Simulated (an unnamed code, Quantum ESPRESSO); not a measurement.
Computed results, one entry a study.

**MnV in the B2 ordering: electron–phonon coupling with Quantum ESPRESSO**

Symmetry: Pm-3m, No. 221, cubic system. The conventional cell has a = 2.837 Å, b = 2.837 Å, c = 2.837 Å, α = 90.00°, β = 90.00°, γ = 90.00°. Nearest to Mn lie 8 V at 2.46 Å. Nearest to V lie 8 Mn at 2.46 Å. Farther neighbours are not listed.

```
CELL_PARAMETERS angstrom
2.83653 0.00000 0.00000
0.00000 2.83653 0.00000
0.00000 0.00000 2.83653
ATOMIC_POSITIONS crystal
Mn 0.00000 0.00000 0.00000
V 0.50000 0.50000 0.50000
```

```yaml
method: DFT PBEsol, scalar-relativistic, plane waves, PAW (and 1 further level or step)
program: the unnamed code and Quantum ESPRESSO 7.5
settings_of_one_run: cutoff 420 eV, 6×6×6 k-mesh, Fermi-Dirac occupations, smearing width 0.1 eV, 8×8×8 scattering mesh, electron occupations off, 2×2×2 q-mesh
notes: The structure was built from a prototype and need not be the compound’s stable phase. The resistivity is not converged: the component that moves most changes by 152 % between the two finest meshes at 300 K. The structure is a hand-built model. In the run quoted no mode is imaginary at the wavevectors of the 2×2×2 mesh; wavevectors off that mesh are interpolated. Only scattering by harmonic phonons counts; impurities, grain boundaries and thermal expansion are left out. The structure was built by hand as an ordered model, and its stability against other phases was not tested.
run: PBEsol, q 2×2×2, k 6×6×6, scattering 8×8×8 (Fermi–Dirac smearing of 0.1 eV)
coupling_constant_lambda: 0.204
log_mean_phonon_energy_omega_log: 30.2 meV
states_at_the_fermi_level: 0.365 states/eV/spin/cell
resistivity_at_300_k: 7.49 μΩ cm
drude_plasma_energy: 4.93 eV
resistivity_times_mean_free_path: 11.5 × 10⁻¹⁶ Ω m²
hall_coefficient_at_300_k: 67 × 10⁻¹¹ m³/C
change_between_its_two_finest_scattering_meshes: λ 18 %, resistivity at 300 K 152 %
time_of_that_run: 17 s
coupling_lambda_by_gaussian_sums_at_0p2_ev_quantum_espresso_gbrv_cutoff_707_ev_q_2x2x2_k_8x8x8: 0.236
coupling_lambda_by_gaussian_sums_at_0p2_ev_quantum_espresso_gbrv_cutoff_340_ev_q_2x2x2_k_8x8x8: 0.182
coupling_lambda_by_gaussian_sums_at_0p2_ev_quantum_espresso_gbrv_cutoff_707_ev_q_2x2x2_k_10x10x10: 0.292
```

On the last rung that gave a resistivity at the base settings (q 2×2×2, k 6×6×6, scattering 8×8×8), MnV in the B2 ordering has λ = 0.20 and a phonon-limited resistivity of 7.49 μΩ cm at 300 K. Under gradient-corrected functionals ph.x can misplace modes where the density is low; no frozen-phonon run checks these frequencies.

Wall times in the study that this comes from, which may hold more runs than are used here (MnV, 2 atoms), on shared hosts:

| program | run | level | k-mesh | cutoff | q-mesh | dense mesh | hardware | wall time |
| --- | --- | --- | --- | --- | --- | --- | --- | --- |
| unnamed code | SCF | PBEsol, spin-polarised | 6×6×6 | 420 eV | – | – | 4 threads of Arm Neoverse V2 | 1.1 s |
| unnamed code | cell relaxation | PBEsol | 6×6×6 | 420 eV | – | – | 4 threads of Arm Neoverse V2 | 1.4 s |
| unnamed code | cell relaxation | PBEsol | 10×10×10 | 420 eV | – | – | 4 threads of Arm Neoverse V2 | 1.9 s |
| unnamed code | DFPT phonons and electron-phonon coupling | PBEsol | 6×6×6 | 420 eV | 2×2×2 | 8×8×8 | 4 threads of Arm Neoverse V2 | 17 s |

Each time is that of one step. Some steps read the files of earlier runs, which need not all be listed here.

[Logs are printed without paths, hosts, clocks, repeated set-up lines and the standing remarks that a program may print on its own settings, such as how far it seeks lower states.]

[Hosts, paths, dates, database ids (printed as entryN), source tags and the programs' standing remarks are cut or masked in the printed files.]
